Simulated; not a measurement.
# Simulated STM of ZrSi2N4, 3 layers, AA', part 4 of 4

Aim: Tersoff-Hamann images and vacuum spectra of ZrSi2N4, 3 layers, AA'.

Plane-wave DFT, LDA, built-in PAW (the session's first sound run).

So far. Step 4 (Another functional: hamiltonian.xc = "r2scan"): The gap is 1.65 eV. Step 5 (Another functional: hamiltonian.xc = "pbe"): The gap is 1.30 eV.

## (7) The same run with other settings

This step: plane-wave DFT, LDA, built-in PAW; Tersoff-Hamann images, but for the change named below.

Another changed input: it repeats the earlier run that gave the images with hamiltonian.hubbard to sites: [species: Zr, l: d, u_eff: 3.0], double_counting: fll, scf.mixing.algorithm to broyden and scf.mixing.beta to 0.9; its output block differs too.

input.yaml

```yaml
crystal:
  lattice:
    - [3.0122095481, 0.0, 0.0]
    - [-1.506104774, 2.6086499901, 0.0]
    - [0.0, 0.0, 42.8325957776]
  atoms:
    - { symbol: "N", position: [0.0, 0.0, 0.1984469969] }
    - { symbol: Si, position: [0.3333333333, 0.6666666667, 0.2091916027] }
    - { symbol: "N", position: [0.3333333333, 0.6666666667, 0.249453597] }
    - { symbol: Zr, position: [0.0, 0.0, 0.2786135673] }
    - { symbol: "N", position: [0.3333333333, 0.6666666667, 0.3077851948] }
    - { symbol: Si, position: [0.3333333333, 0.6666666667, 0.3480239346] }
    - { symbol: "N", position: [0.0, 0.0, 0.3585754318] }
    - { symbol: "N", position: [0.3333333333, 0.6666666667, 0.4200366651] }
    - { symbol: Si, position: [0.0, 0.0, 0.430588143] }
    - { symbol: "N", position: [0.0, 0.0, 0.4708288597] }
    - { symbol: Zr, position: [0.3333333333, 0.6666666667, 0.5] }
    - { symbol: "N", position: [0.0, 0.0, 0.5291711403] }
    - { symbol: Si, position: [0.0, 0.0, 0.569411857] }
    - { symbol: "N", position: [0.3333333333, 0.6666666667, 0.5799633349] }
    - { symbol: "N", position: [0.0, 0.0, 0.6414245682] }
    - { symbol: Si, position: [0.3333333333, 0.6666666667, 0.6519760654] }
    - { symbol: "N", position: [0.3333333333, 0.6666666667, 0.6922148052] }
    - { symbol: Zr, position: [0.0, 0.0, 0.7213864327] }
    - { symbol: "N", position: [0.3333333333, 0.6666666667, 0.750546403] }
    - { symbol: Si, position: [0.3333333333, 0.6666666667, 0.7908083973] }
    - { symbol: "N", position: [0.0, 0.0, 0.8015530031] }
kpoints:
  mp_grid: { grid: [24, 24, 1] }
hamiltonian:
  xc: lda
  hubbard: { sites: [{ species: Zr, l: d, u_eff: 3.0 }], double_counting: fll }
scf:
  occupations: { method: fermi_dirac, width: 0.05 }
  convergence: { dr2_threshold: 1.0e-09 }
  n_extra_bands: 31
  mixing: { algorithm: broyden, beta: 0.9 }
efield:
  axis: 3
  dipole_correction: true
  ramp_position: 0.97
  ramp_width: 0.06
output:
  band_densities: [{ e_range: [-2.0, 0] }, { e_range: [0, 2.0] }]
  write_potential: true
  write_density: true
  volumetric_format: npy
```

Run with:

```console
$ dft run input.yaml --threads 4 --pin off --max-ram 12288MiB --backend cpu --events-out ev --progress --plain --runs-dir out
```

Numbers of over 12 decimals in the logs are rounded to 6 here.

Log:

```text
N: projections on atomic orbitals take those of the free atom [He] 2s2 2p3, of charge +0.00 (hamiltonian.pseudopotentials.projection_atoms); the dataset's partial waves leave at most 9.3e-9 of an orbital's norm unspanned inside its sphere
Si: projections on atomic orbitals take those of the free atom [Ne] 3s2 3p2, of charge +0.00 (hamiltonian.pseudopotentials.projection_atoms); the dataset's partial waves leave at most 6.1e-8 of an orbital's norm unspanned inside its sphere
Zr: projections on atomic orbitals take those of the free atom [Ar 3d10] 4s2 4p6 4d2 5s2, of charge +0.00 (hamiltonian.pseudopotentials.projection_atoms); the dataset's partial waves leave at most 4.4e-6 of an orbital's norm unspanned inside its sphere
[...]
Crystal: 21 atoms, lattice volume = 336.570 Å³
Basis set: ecut = 420 eV, 6347 PW (Γ)
Bands: 91, of which v1, the nominal top of the filled ones, is band 60 counted from 1 (59 counted from 0)
Symmetry: 6 space group operations
k-points: 61 of 576 (time reversal used)
[...]
SCF iter   1: F=—  HF=-20414.533523 eV  |F-HF|=—  |Δ(HF+E_count)|=         —  Δρ=1.56e-1  dr2=9.33e1  ethr=3.10e-3  p=-0.000 e·Å  D=-5.28e-14 V/Å  ΔV_dip=0.00 eV  dr2_dipole=3.28e-7  V_vac-E_F(+/−)=9.67/9.67 eV  ⟨swp⟩=7.5  Hψ=26275  notcnv=0  defer=917
[...]
SCF iter  20: F=-20386.501712 eV  HF=-20386.501712 eV  |F-HF|=1.89e-10  |Δ(HF+E_count)|=  2.55e-10  Δρ=1.91e-7  dr2=3.62e-10  ethr=1.00e-12  p=0.000 e·Å  D=4.22e-7 V/Å  ΔV_dip=-0.00 eV  dr2_dipole=6.42e-13  V_vac-E_F(+/−)=5.72/5.72 eV  ⟨swp⟩=18.4  Hψ=33205  notcnv=0
SCF 1 converged in 20 iterations: F = -20386.501712 eV  dr2 = 3.62e-10
[...]
SCF converged after 20 iterations
Stability not checked: this state was not tested for a lower state beside it, because the mixer in use, unlike msr1, does not test its closes by its own steps (another_mixer; see scf.mixing.algorithm and scf.lower_state_search)
Free energy (F): -20386.501712 eV
[...]
Internal energy: -20386.501712 eV  (E = F + TS)
E sigma→0 (E₀):  -20386.501712 eV
Entropy (-TS):   -0.000000 eV (-0.000 meV/atom)
Fermi energy:    5.662636 eV
Dipole field:    D = -0.000000 V/Å  (p = -0.000001 e·Å, saw-weighted, corrected)
Work function:   Φ+ = 5.7185 eV   Φ− = 5.7184 eV
[...]
--- Band table (eV; the first three rows and the last of 61) ---
  k-point 0: bands = [... 56 lower, 3.8161, 3.8161, 4.1570, 4.5201, 7.4482, 7.4866, 7.5399, 9.0645, ... 27 higher]
  k-point 1: bands = [... 56 lower, 3.8002, 3.8471, 4.1756, 4.5196, 7.4854, 7.5190, 7.5638, 9.1456, ... 27 higher]
  k-point 2: bands = [... 56 lower, 3.7655, 3.8965, 4.2020, 4.5065, 7.5282, 7.5472, 7.5673, 9.1238, ... 27 higher]
  k-point 60: bands = [... 56 lower, 4.1031, 4.8407, 4.8997, 4.9026, 6.9426, 6.9527, 6.9587, 10.1011, ... 27 higher]
Occupation matrices written to <dir>
--- Band densities, each state counted as filled ---
  window                                       electrons  max residual (eV)  cut levels
  e_range: [-2, 0]                             11.184028             3.3e-6           0
  e_range: [0, 2]                               6.000000             4.3e-4           0
```

It took 2 min on 4 threads of Arm Neoverse V2, shared host; peak memory 2.9 GiB.

Numbers from this step:

```yaml
dipole_along_the_normal: -7.60e-7 e·Å
decay_constant_at_minus_2_v: 1.575 Å⁻¹
decay_constant_at_plus_2_v: 1.118 Å⁻¹
```

Tip height over the top atom over a1 and a2. Constant current at the density 5.078e-05 e/Å^3, sample bias -2 V.

Values in Å, 12 rows by 16 columns, each cell a mean:
```
3.15 3.13 3.11 3.07 3.03 2.98 2.94 2.92 2.92 2.95 3.00 3.04 3.09 3.12 3.14 3.15
3.12 3.10 3.07 3.03 2.98 2.94 2.91 2.91 2.93 2.96 3.01 3.05 3.09 3.11 3.13 3.13
3.07 3.05 3.01 2.97 2.93 2.90 2.89 2.90 2.93 2.97 3.01 3.04 3.07 3.09 3.09 3.09
3.01 2.99 2.95 2.92 2.89 2.88 2.88 2.90 2.93 2.96 2.99 3.02 3.03 3.04 3.04 3.03
2.95 2.93 2.91 2.90 2.89 2.89 2.89 2.90 2.92 2.94 2.96 2.97 2.98 2.98 2.97 2.97
2.91 2.91 2.91 2.91 2.92 2.91 2.91 2.91 2.91 2.91 2.92 2.92 2.92 2.92 2.92 2.92
2.93 2.95 2.96 2.96 2.96 2.96 2.94 2.92 2.90 2.89 2.87 2.87 2.87 2.88 2.89 2.91
2.99 3.01 3.02 3.02 3.01 2.99 2.96 2.94 2.90 2.87 2.84 2.84 2.86 2.89 2.92 2.96
3.05 3.07 3.07 3.07 3.05 3.02 2.98 2.94 2.89 2.86 2.85 2.86 2.90 2.94 2.99 3.02
3.10 3.11 3.11 3.10 3.07 3.04 2.99 2.94 2.89 2.87 2.88 2.91 2.96 3.00 3.05 3.08
3.14 3.14 3.13 3.11 3.07 3.03 2.98 2.94 2.90 2.90 2.92 2.96 3.02 3.06 3.10 3.12
3.15 3.15 3.13 3.10 3.06 3.02 2.96 2.93 2.91 2.92 2.97 3.01 3.06 3.10 3.13 3.15
```
Columns: a1 from 0 to 0.958; rows upwards: a2 from 0 to 0.958.

Tip height over the top atom over a1 and a2. Constant current at the density 1.656e-05 e/Å^3, sample bias +2 V.

Ten even steps from '0' (2.88 Å) to '9' (3.05 Å):
```
999998877776677778899999
999988887777777888899999
999988888888888888999999
998888888888888888899999
888888999999998888888888
888889999999998888877777
778889999999988877777777
777889999999887776666666
677889999998877665555556
677889999988776554444455
667889999887665433333345
667889998876654322222345
677889988776543211112345
677888887765432100012345
678888887654321000012345
778888877653210000012356
788888876543210000123456
888988876543210001234567
899998776543211112345677
999998776543222223456778
999998776543333334567789
999998776554444455677899
999998776655555566778999
999998877666666677889999
```
Columns: a1 from 0 to 0.958; rows upwards: a2 from 0 to 0.958.

| quantity | this run | earlier run | difference |
| --- | --- | --- | --- |
| decay constant at -2 V (Å⁻¹) | 1.575 | 1.570 | 0.0053 |
| corrugation at -2 V, setpoint from 3 Å (Å) | 0.3178 | 0.2980 | 0.020 |
| decay constant at +2 V (Å⁻¹) | 1.118 | 1.259 | -0.14 |
| corrugation at +2 V, setpoint from 3 Å (Å) | 0.1696 | 0.2092 | -0.040 |

What moves beyond 0.01 in its unit (for the dipole 0.5 % and 5e-5 e·Å, for corrugations under 0.1 Å a tenth of their size): decay constant at +2 V (-0.142 Å⁻¹), corrugation at +2 V, setpoint from 3 Å (-0.0396 Å) and corrugation at -2 V, setpoint from 3 Å (+0.0199 Å).

## (8) Outcome

- filled states, sample bias -0.8 V, setpoint the mean density at 3 Å: corrugation 0.83 Å, highest over N
- filled states, sample bias -0.8 V, setpoint the mean density at 5 Å: corrugation 0.47 Å, highest over N
- filled states, sample bias -2 V, setpoint the mean density at 3 Å: corrugation 0.30 Å, highest over N
- filled states, sample bias -2 V, setpoint the mean density at 5 Å: corrugation 0.082 Å, highest over N
- filled states, sample bias -3 V, setpoint the mean density at 3 Å: corrugation 0.22 Å, highest over N
- filled states, sample bias -3 V, setpoint the mean density at 5 Å: corrugation 0.051 Å, highest over N
- empty states, sample bias +0.8 V, setpoint the mean density at 3 Å: corrugation 0.23 Å, highest over N
- empty states, sample bias +0.8 V, setpoint the mean density at 5 Å: corrugation 0.058 Å, highest over N
- empty states, sample bias +2 V, setpoint the mean density at 3 Å: corrugation 0.21 Å, highest over N
- empty states, sample bias +2 V, setpoint the mean density at 5 Å: corrugation 0.035 Å, highest over N
- empty states, sample bias +3 V, setpoint the mean density at 3 Å: corrugation 0.41 Å, highest over Si
- empty states, sample bias +3 V, setpoint the mean density at 5 Å: corrugation 0.12 Å, highest over Si

The bright spots lie over N in the filled states and over N or, by bias and height, over Si in the empty states, with corrugations from 0.035 to 0.83 Å. Atoms moved by up to 1.5 Å in the relaxation, so the end structure is to be read from its coordinates and not from the name. Between 3 and 5 Å the density falls as exp(−2κz) with κ from 1.26 to 1.79 Å⁻¹, so the current drops by a factor of 12 to 36 per ångström. Biases count from the Fermi level of the run, which lies in the gap, so windows that don't reach a band edge give no image. The Tersoff-Hamann model takes an s-wave tip and leaves out forces between tip and sample. Spin-orbit coupling is left out. The outer anions sit over the metal atoms, one of several polytypes of such layers and not the lowest for every compound.

[Logs are printed without paths, hosts, clocks, repeated set-up lines and the standing remarks that a program may print on its own settings, such as how far it seeks lower states.]

[Hosts, paths, dates, database ids (printed as entryN), source tags and the programs' standing remarks are cut or masked in the printed files.]
